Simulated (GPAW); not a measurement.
## A Ti chain with one Cl atom in line: transmission at several levels

How well does a Ti chain with one Cl atom in line conduct at low bias, and how far do basis and functional move the answer?

Main program and level: GPAW 26.7.0; GPAW LCAO, PAW setups; Landauer transmission from Green's functions with principal layers (ASE), zero bias.

Report form: the programs' logs are mostly left out.

## (1) Starting point

The cell holds 15 atoms: 14 Ti and 1 Cl. Its edges and angles: a = 9.000 Å, b = 9.000 Å, c = 33.848 Å, α = 90.0°, β = 90.0°, γ = 90.0°. Regions: left lead, 7 atoms (7 Ti); channel, 1 atom (1 Cl); right lead, 7 atoms (7 Ti). Vacuum lies along a and b. The structure is stacked along c, and the current runs across the ab planes.

## (2) GPAW, dzp

Localised orbitals split the wire into layers that couple to their neighbours alone, which is what the Green's function method needs; double zeta with polarisation is the usual level for numbers.

run.py reads:

```python
import json
import numpy as np
from ase import Atoms
from ase.transport.calculators import TransportCalculator
from gpaw import GPAW, FermiDirac
from gpaw.lcao.tools import get_lcao_hamiltonian
from scipy.linalg import eigh

# The junction with lead layers at both ends, along the third cell vector
device = Atoms(
    ['Ti', 'Ti', 'Ti', 'Ti', 'Ti', 'Ti', 'Ti', 'Cl', 'Ti', 'Ti', 'Ti', 'Ti', 'Ti', 'Ti', 'Ti'],
    positions=[
        [4.50000, 4.50000, 1.15000],
        [4.50000, 4.50000, 3.45000],
        [4.50000, 4.50000, 5.75000],
        [4.50000, 4.50000, 8.05000],
        [4.50000, 4.50000, 10.35000],
        [4.50000, 4.50000, 12.65000],
        [4.50000, 4.50000, 14.95000],
        [4.50000, 4.50000, 16.92420],
        [4.50000, 4.50000, 18.89840],
        [4.50000, 4.50000, 21.19840],
        [4.50000, 4.50000, 23.49840],
        [4.50000, 4.50000, 25.79840],
        [4.50000, 4.50000, 28.09840],
        [4.50000, 4.50000, 30.39840],
        [4.50000, 4.50000, 32.69840]],
    cell=[[9.0, 0.0, 0.0], [0.0, 9.0, 0.0], [0.0, 0.0, 33.8484]],
    pbc=True)

# One principal layer of the lead: the first 5 atoms of the device
lead = Atoms(
    ['Ti', 'Ti', 'Ti', 'Ti', 'Ti'],
    positions=[
        [4.50000, 4.50000, 1.15000],
        [4.50000, 4.50000, 3.45000],
        [4.50000, 4.50000, 5.75000],
        [4.50000, 4.50000, 8.05000],
        [4.50000, 4.50000, 10.35000]],
    cell=[[9.0, 0.0, 0.0], [0.0, 9.0, 0.0], [0.0, 0.0, 11.5]],
    pbc=True)

settings = dict(mode='lcao', basis='dzp', xc='PBE', h=0.2,
                occupations=FermiDirac(0.1), maxiter=250,
                mixer=dict(beta=0.1, nmaxold=8, weight=100.0),
                convergence=dict(density=0.0001))
energies = np.arange(-2, 2 + 1e-9, 0.05)
eta = 0.0001
n1, n2 = 1, 1
# k and -k transmit alike, so half of the mesh across the current serves
mesh = [(i, j) for i in range(n1) for j in range(n2) if (i, j) <= (-i % n1, -j % n2)]
weights = np.array([1 if (i, j) == (-i % n1, -j % n2) else 2 for i, j in mesh]) / (n1 * n2)

# [... helper functions left out ...]
fermi_lead = ground_state(lead, (1, 1, 10), 'lead.txt')
fermi_device = ground_state(device, (1, 1, 3), 'device.txt')
# [... loop over the mesh left out, but for ...]
        # Shift the lead onto the potential of the device's first layer
        shift = ((H[:, 0, 0] - H0[:, 0, 0]) / S0[0, 0]).real.mean()
# [...]
kT = 8.617333e-5 * 77
bias = [0.1, 0.2, 0.5, 1.0, 1.5, 2.0]
# [... integrals and printing left out ...]
```

Started as:

```console
OMP_NUM_THREADS=1 OPENBLAS_NUM_THREADS=1 python run.py
```

Elapsed: 3.2 min, on 1 thread of Arm Neoverse V1, shared host; peak memory 1.3 GiB.

This run has no spin polarisation, although Ti can carry a moment.

This step gave:

| Property | Result |
| --- | --- |
| conductance | 2.209 G₀ |
| largest coupling past the next principal layer | 1.94e-7 eV |
| largest misfit of the first principal layer | 0.04047 eV |
| shift that aligns the lead | -0.002716 eV |
| basis functions of the junction | 419 |
| basis functions of a principal layer | 145 |
| transmission at the Fermi level (one spin) | 2.208 |

One spin. Table of transmission, zone mean by energy, zero at the Fermi level:

energy (eV), transmission, zone mean and a bar:
```
    -2.00       0.05 
    -1.90       0.05 
    -1.80       0.05 
    -1.70       0.05 
    -1.55       0.05 
    -1.45       0.05 
    -1.35       0.08 
    -1.25       0.70 ########
    -1.15       0.96 ############
    -1.05       1.18 ###############
    -0.90       2.07 ##########################
    -0.80       2.18 ###########################
    -0.70       2.19 ###########################
    -0.60       2.18 ###########################
    -0.50       2.17 ###########################
    -0.40       2.16 ###########################
    -0.25       2.21 ############################
    -0.15       2.22 ############################
    -0.05       2.22 ############################
     0.00       2.21 ############################
     0.05       2.20 ############################
     0.10       2.38 ##############################
     0.15       2.38 ##############################
     0.25       2.29 #############################
     0.40       2.05 ##########################
     0.50       1.91 ########################
     0.60       1.74 ######################
     0.70       1.52 ###################
     0.80       1.26 ################
     0.90       0.76 #########
     1.05       0.76 #########
     1.15       0.76 #########
     1.25       0.75 #########
     1.35       0.74 #########
     1.45       0.73 #########
     1.55       0.72 #########
     1.70       0.70 ########
     1.80       0.68 ########
     1.90       0.66 ########
     2.00       0.64 ########
```

Not self-consistent under bias; the bias window is split evenly. Table of current through one cell, from the zero-bias transmission by bias:

| bias (V) | current through one cell, from the zero-bias transmission (μA) |
| --- | --- |
| 0.100 | 17.1 |
| 0.200 | 34.6 |
| 0.500 | 87.8 |
| 1.000 | 171 |
| 1.500 | 245 |
| 2.000 | 302 |

Transmission of the three most open eigenchannels against energy, zero at the Fermi level:

| energy (eV) | channel 1 | channel 2 | channel 3 |
| --- | --- | --- | --- |
| -2.00 | 0.0482 | 8.7e-7 | 4.4e-12 |
| -1.85 | 0.0525 | 8.6e-7 | 4.2e-12 |
| -1.70 | 0.0543 | 8.4e-7 | 4.1e-12 |
| -1.60 | 0.0539 | 8.3e-7 | 3.9e-12 |
| -1.45 | 0.0518 | 7.9e-7 | 3.5e-12 |
| -1.30 | 0.192 | 0.192 | 0.0498 |
| -1.15 | 0.452 | 0.452 | 0.0528 |
| -1.05 | 0.552 | 0.552 | 0.0739 |
| -0.90 | 0.685 | 0.666 | 0.666 |
| -0.75 | 0.755 | 0.688 | 0.688 |
| -0.60 | 0.776 | 0.670 | 0.670 |
| -0.50 | 0.777 | 0.665 | 0.665 |
| -0.35 | 0.766 | 0.678 | 0.678 |
| -0.20 | 0.744 | 0.704 | 0.704 |
| -0.05 | 0.720 | 0.716 | 0.716 |
| 0.00 | 0.714 | 0.714 | 0.712 |
| 0.05 | 0.709 | 0.709 | 0.704 |
| 0.20 | 0.686 | 0.678 | 0.678 |
| 0.35 | 0.673 | 0.626 | 0.626 |
| 0.50 | 0.665 | 0.551 | 0.551 |
| 0.60 | 0.664 | 0.477 | 0.477 |
| 0.75 | 0.664 | 0.314 | 0.314 |
| 0.90 | 0.665 | 0.0812 | 0.00754 |
| 1.05 | 0.665 | 0.0832 | 0.00546 |
| 1.15 | 0.664 | 0.0840 | 0.00395 |
| 1.30 | 0.659 | 0.0847 | 0.00261 |
| 1.45 | 0.647 | 0.0848 | 8.1e-4 |
| 1.60 | 0.630 | 0.0844 | 6.4e-7 |
| 1.70 | 0.615 | 0.0841 | 6.2e-7 |
| 1.85 | 0.588 | 0.0833 | 5.8e-7 |
| 2.00 | 0.559 | 0.0821 | 5.4e-7 |

Couplings past the next layer reach 1.9e-7 eV, small enough to drop; the matrix elements of the cell's first layer differ from the bulk lead's by up to 0.040 eV. That layer keeps its own values in the calculation, and only beyond it is the lead taken as perfect. The Fermi levels of lead and junction count from different zeros of potential, one for each periodic cell; with both set to zero, the small remaining shift is what aligns them. By hand: G = 2.209 × 77.48 μS = 171 μS, a resistance of 5.84 kΩ; at 0.1 V a linear junction would pass 17.1 μA, and the integral over the bias window gives 17.1 μA.

## (3) Single-zeta polarised basis

One radial function a shell plus polarisation makes the matrices smaller; the question is what that costs.

run.py: that of step 2 with these lines changed.

```diff
@@ -42,3 +42,3 @@
 
-settings = dict(mode='lcao', basis='dzp', xc='PBE', h=0.2,
+settings = dict(mode='lcao', basis='szp(dzp)', xc='PBE', h=0.2,
                 occupations=FermiDirac(0.1), maxiter=250,
```

Elapsed: 1.9 min, on 1 thread; peak memory 1.2 GiB.

Numbers from this step:

```yaml
conductance: 2.098 G₀
largest_coupling_past_the_next_principal_layer: 2.02e-7 eV
largest_misfit_of_the_first_principal_layer: 0.05993 eV
shift_that_aligns_the_lead: 0.003596 eV
basis_functions_of_the_junction: 233
basis_functions_of_a_principal_layer: 80
transmission_at_the_fermi_level_one_spin: 2.098
```

One spin. The transmission, zone mean by energy, zero at the Fermi level:

energy (eV), transmission, zone mean and a bar:
```
    -2.00       0.04 
    -1.85       0.04 
    -1.70       0.04 
    -1.60       0.04 
    -1.45       0.04 
    -1.30       0.27 ###
    -1.15       1.08 ##############
    -1.05       1.63 #####################
    -0.95       2.21 #############################
    -0.90       1.99 ##########################
    -0.75       2.12 ############################
    -0.60       2.15 ############################
    -0.50       2.13 ############################
    -0.35       2.11 ############################
    -0.20       2.11 ############################
    -0.05       2.10 ############################
     0.00       2.10 ############################
     0.05       2.09 ###########################
     0.15       2.28 ##############################
     0.20       2.27 ##############################
     0.35       1.99 ##########################
     0.50       1.70 ######################
     0.60       1.40 ##################
     0.75       0.75 ##########
     0.90       0.74 #########
     1.05       0.73 #########
     1.15       0.73 #########
     1.30       0.72 #########
     1.45       0.70 #########
     1.60       0.67 #########
     1.70       0.66 ########
     1.85       0.63 ########
     2.00       0.60 ########
```

Not self-consistent under bias; the bias window is split evenly. Table of current through one cell, from the zero-bias transmission by bias:

| bias (V) | current through one cell, from the zero-bias transmission (μA) |
| --- | --- |
| 0.100 | 16.3 |
| 0.200 | 32.5 |
| 0.500 | 82.9 |
| 1.000 | 162 |
| 1.500 | 225 |
| 2.000 | 279 |

Transmission of the three most open eigenchannels against energy, zero at the Fermi level:

| energy (eV) | channel 1 | channel 2 | channel 3 |
| --- | --- | --- | --- |
| -2.000 | 0.0391 | 5.5e-7 | 0 |
| -1.800 | 0.0406 | 5.6e-7 | 0 |
| -1.600 | 0.0391 | 5.6e-7 | 0 |
| -1.400 | 0.0381 | 4.9e-7 | 4.2e-12 |
| -1.200 | 0.444 | 0.444 | 0.0505 |
| -1.000 | 0.645 | 0.645 | 0.344 |
| -0.800 | 0.704 | 0.704 | 0.638 |
| -0.600 | 0.765 | 0.669 | 0.669 |
| -0.400 | 0.770 | 0.647 | 0.647 |
| -0.200 | 0.743 | 0.660 | 0.660 |
| 0.000 | 0.717 | 0.667 | 0.667 |
| 0.200 | 0.698 | 0.639 | 0.639 |
| 0.400 | 0.686 | 0.540 | 0.540 |
| 0.600 | 0.681 | 0.318 | 0.318 |
| 0.800 | 0.677 | 0.0537 | 0.00816 |
| 1.000 | 0.673 | 0.0535 | 0.00477 |
| 1.200 | 0.664 | 0.0540 | 0.00287 |
| 1.400 | 0.647 | 0.0549 | 0.00108 |
| 1.600 | 0.619 | 0.0552 | 3.2e-6 |
| 1.800 | 0.584 | 0.0539 | 4.1e-6 |
| 2.000 | 0.548 | 0.0514 | 5.3e-6 |

The conductance, 2.10 G₀, lies 5.0 % below that of the dzp run.

## (4) GPAW, sz: basis = "sz(dzp)"

One function for each valence shell of the setup, as for a first survey of a large system.

run.py: that of step 3 with these lines changed.

```diff
@@ -42,3 +42,3 @@
 
-settings = dict(mode='lcao', basis='szp(dzp)', xc='PBE', h=0.2,
+settings = dict(mode='lcao', basis='sz(dzp)', xc='PBE', h=0.2,
                 occupations=FermiDirac(0.1), maxiter=250,
```

The job ended after 81 s (1 thread; peak memory 1.2 GiB).

This step gave:

```
conductance                                    : 1.315 G₀
largest coupling past the next principal layer : 2.15e-7 eV
largest misfit of the first principal layer    : 0.07549 eV
shift that aligns the lead                     : -0.002247 eV
basis functions of the junction                : 186
basis functions of a principal layer           : 65
transmission at the Fermi level (one spin)     : 1.316
```

The conductance, 1.32 G₀, lies 40 % below that of the dzp run.

## (5) LDA in the dzp basis: xc = "LDA"

Back in the dzp basis, the functional changes from PBE to LDA, to set the spread between functionals beside that between bases.

run.py: that of step 4 with these lines changed.

```diff
@@ -42,3 +42,3 @@
 
-settings = dict(mode='lcao', basis='sz(dzp)', xc='PBE', h=0.2,
+settings = dict(mode='lcao', basis='dzp', xc='LDA', h=0.2,
                 occupations=FermiDirac(0.1), maxiter=250,
```

Wall time 3.1 min (1 thread); peak memory 1.3 GiB.

This step gave:

```yaml
conductance: 2.283 G₀
largest_coupling_past_the_next_principal_layer: 2.50e-7 eV
largest_misfit_of_the_first_principal_layer: 0.03739 eV
shift_that_aligns_the_lead: -0.004440 eV
basis_functions_of_the_junction: 419
basis_functions_of_a_principal_layer: 145
transmission_at_the_fermi_level_one_spin: 2.278
```

One spin. Table of transmission, zone mean by energy, zero at the Fermi level:

| energy (eV) | transmission, zone mean |
| --- | --- |
| -2.00 | 0.0506 |
| -1.90 | 0.0539 |
| -1.80 | 0.0561 |
| -1.70 | 0.0569 |
| -1.55 | 0.0557 |
| -1.45 | 0.0538 |
| -1.35 | 0.0518 |
| -1.25 | 0.513 |
| -1.15 | 0.902 |
| -1.05 | 1.38 |
| -0.90 | 2.07 |
| -0.80 | 2.20 |
| -0.70 | 2.25 |
| -0.60 | 2.25 |
| -0.50 | 2.26 |
| -0.40 | 2.27 |
| -0.25 | 2.29 |
| -0.15 | 2.30 |
| -0.05 | 2.29 |
| 0.00 | 2.28 |
| 0.05 | 2.32 |
| 0.10 | 2.44 |
| 0.15 | 2.44 |
| 0.25 | 2.34 |
| 0.40 | 2.13 |
| 0.50 | 2.00 |
| 0.60 | 1.84 |
| 0.70 | 1.64 |
| 0.80 | 1.41 |
| 0.90 | 0.746 |
| 1.05 | 0.736 |
| 1.15 | 0.729 |
| 1.25 | 0.722 |
| 1.35 | 0.709 |
| 1.45 | 0.695 |
| 1.55 | 0.680 |
| 1.70 | 0.655 |
| 1.80 | 0.636 |
| 1.90 | 0.616 |
| 2.00 | 0.595 |

The conductance, 2.28 G₀, lies 3.4 % above that of the dzp run.

## (6) All levels side by side

Times are for 1 thread of Arm Neoverse V1, shared host. Results by setting:

| no. | run | conductance (G₀) | time | memory (GiB) |
| --- | --- | --- | --- | --- |
| 1 | dzp | 2.209 | 3.2 min | 1.3 |
| 2 | szp | 2.098 | 1.9 min | 1.2 |
| 3 | sz | 1.315 | 81 s | 1.2 |
| 4 | dzp LDA | 2.283 | 3.1 min | 1.3 |

## (7) Comparison

The curves are compared point by point over the common energies.

This step: comparison of transmission and cost over codes and levels (GPAW 26.7.0).

Ladder, by row:

| step | code | T at the Fermi level (sum over the listed spins) | conductance (G0) | r.m.s. T(E) from the first | wall time (s) | peak memory (GiB) | threads |
| --- | --- | --- | --- | --- | --- | --- | --- |
| dzp | GPAW | 2.208 | 2.209 | 0 | 190.4 | 1.31 | 1 |
| szp | GPAW | 2.098 | 2.098 | 0.1897 | 113.2 | 1.23 | 1 |
| sz | GPAW | 1.316 | 1.315 | 0.6628 | 81.18 | 1.17 | 1 |
| dzp-LDA | GPAW | 2.278 | 2.283 | 0.09579 | 187.1 | 1.31 | 1 |

Table of transmission, zone mean, sum over the listed spins by energy, zero at the Fermi level:

| energy (eV) | dzp | szp | sz | dzp-LDA |
| --- | --- | --- | --- | --- |
| -2.000 | 0.0482 | 0.0391 | 0.0331 | 0.0506 |
| -1.800 | 0.0534 | 0.0406 | 0.0344 | 0.0561 |
| -1.600 | 0.0539 | 0.0391 | 0.0355 | 0.0564 |
| -1.400 | 0.0510 | 0.0381 | 0.0399 | 0.0528 |
| -1.200 | 0.850 | 0.939 | 0.484 | 0.762 |
| -1.000 | 1.53 | 1.68 | 0.875 | 1.75 |
| -0.800 | 2.18 | 2.09 | 1.47 | 2.20 |
| -0.600 | 2.18 | 2.15 | 1.41 | 2.25 |
| -0.400 | 2.16 | 2.11 | 1.37 | 2.27 |
| -0.200 | 2.22 | 2.11 | 1.37 | 2.29 |
| 0.000 | 2.21 | 2.10 | 1.32 | 2.28 |
| 0.100 | 2.38 | 2.11 | 1.26 | 2.44 |
| 0.150 | 2.38 | 2.28 | 1.34 | 2.44 |
| 0.200 | 2.36 | 2.27 | 1.29 | 2.41 |
| 0.400 | 2.05 | 1.89 | 0.959 | 2.13 |
| 0.600 | 1.74 | 1.40 | 0.456 | 1.84 |
| 0.800 | 1.26 | 0.747 | 0.452 | 1.41 |
| 1.000 | 0.760 | 0.736 | 0.451 | 0.740 |
| 1.200 | 0.754 | 0.724 | 0.447 | 0.724 |
| 1.400 | 0.740 | 0.704 | 0.437 | 0.703 |
| 1.600 | 0.714 | 0.674 | 0.417 | 0.672 |
| 1.800 | 0.681 | 0.638 | 0.391 | 0.636 |
| 2.000 | 0.641 | 0.600 | 0.362 | 0.595 |

## (8) Basis sz(dzp), grid spacing 0.16

A smaller basis is cheaper in every inversion. The real-space grid carries density and potential; a coarse one breaks translation symmetry along the lead and scatters electrons that should pass.

This step: GPAW LCAO, PAW setups; Landauer transmission from Green's functions with principal layers (ASE), zero bias (GPAW 26.7.0).

run.py: that of step 5 with these lines changed.

```diff
@@ -42,3 +42,3 @@
 
-settings = dict(mode='lcao', basis='dzp', xc='LDA', h=0.2,
+settings = dict(mode='lcao', basis='sz(dzp)', xc='PBE', h=0.16,
                 occupations=FermiDirac(0.1), maxiter=250,
```

It took 2.6 min on 1 thread; peak memory 2.3 GiB.

This step gave:

| Item | Value |
| --- | --- |
| conductance | 1.315 G₀ |
| largest coupling past the next principal layer | 2.15e-7 eV |
| largest misfit of the first principal layer | 0.07580 eV |
| shift that aligns the lead | -0.002186 eV |
| basis functions of the junction | 186 |
| basis functions of a principal layer | 65 |
| transmission at the Fermi level (one spin) | 1.316 |

One spin. Table of transmission, zone mean by energy, zero at the Fermi level:

| energy (eV) | transmission, zone mean |
| --- | --- |
| -2.00 | 0.0332 |
| -1.85 | 0.0342 |
| -1.70 | 0.0348 |
| -1.60 | 0.0356 |
| -1.45 | 0.0383 |
| -1.30 | 0.119 |
| -1.15 | 0.576 |
| -1.05 | 0.760 |
| -0.90 | 1.31 |
| -0.80 | 1.47 |
| -0.75 | 1.47 |
| -0.60 | 1.41 |
| -0.50 | 1.38 |
| -0.35 | 1.38 |
| -0.20 | 1.37 |
| -0.05 | 1.34 |
| 0.00 | 1.32 |
| 0.05 | 1.29 |
| 0.20 | 1.29 |
| 0.35 | 1.05 |
| 0.50 | 0.710 |
| 0.60 | 0.456 |
| 0.75 | 0.452 |
| 0.90 | 0.451 |
| 1.05 | 0.451 |
| 1.15 | 0.449 |
| 1.30 | 0.443 |
| 1.45 | 0.433 |
| 1.60 | 0.417 |
| 1.70 | 0.405 |
| 1.85 | 0.384 |
| 2.00 | 0.362 |

Not self-consistent under bias; the bias window is split evenly. Table of current through one cell, from the zero-bias transmission by bias:

| bias (V) | current through one cell, from the zero-bias transmission (μA) |
| --- | --- |
| 0.100 | 10.2 |
| 0.200 | 20.3 |
| 0.500 | 51.2 |
| 1.000 | 97.0 |
| 1.500 | 134 |
| 2.000 | 167 |

[end of part 1 of 2]

[Logs are printed without paths, hosts, clocks, repeated set-up lines and the standing remarks that a program may print on its own settings, such as how far it seeks lower states.]

[Hosts, paths, dates, database ids (printed as entryN), source tags and the programs' standing remarks are cut or masked in the printed files.]
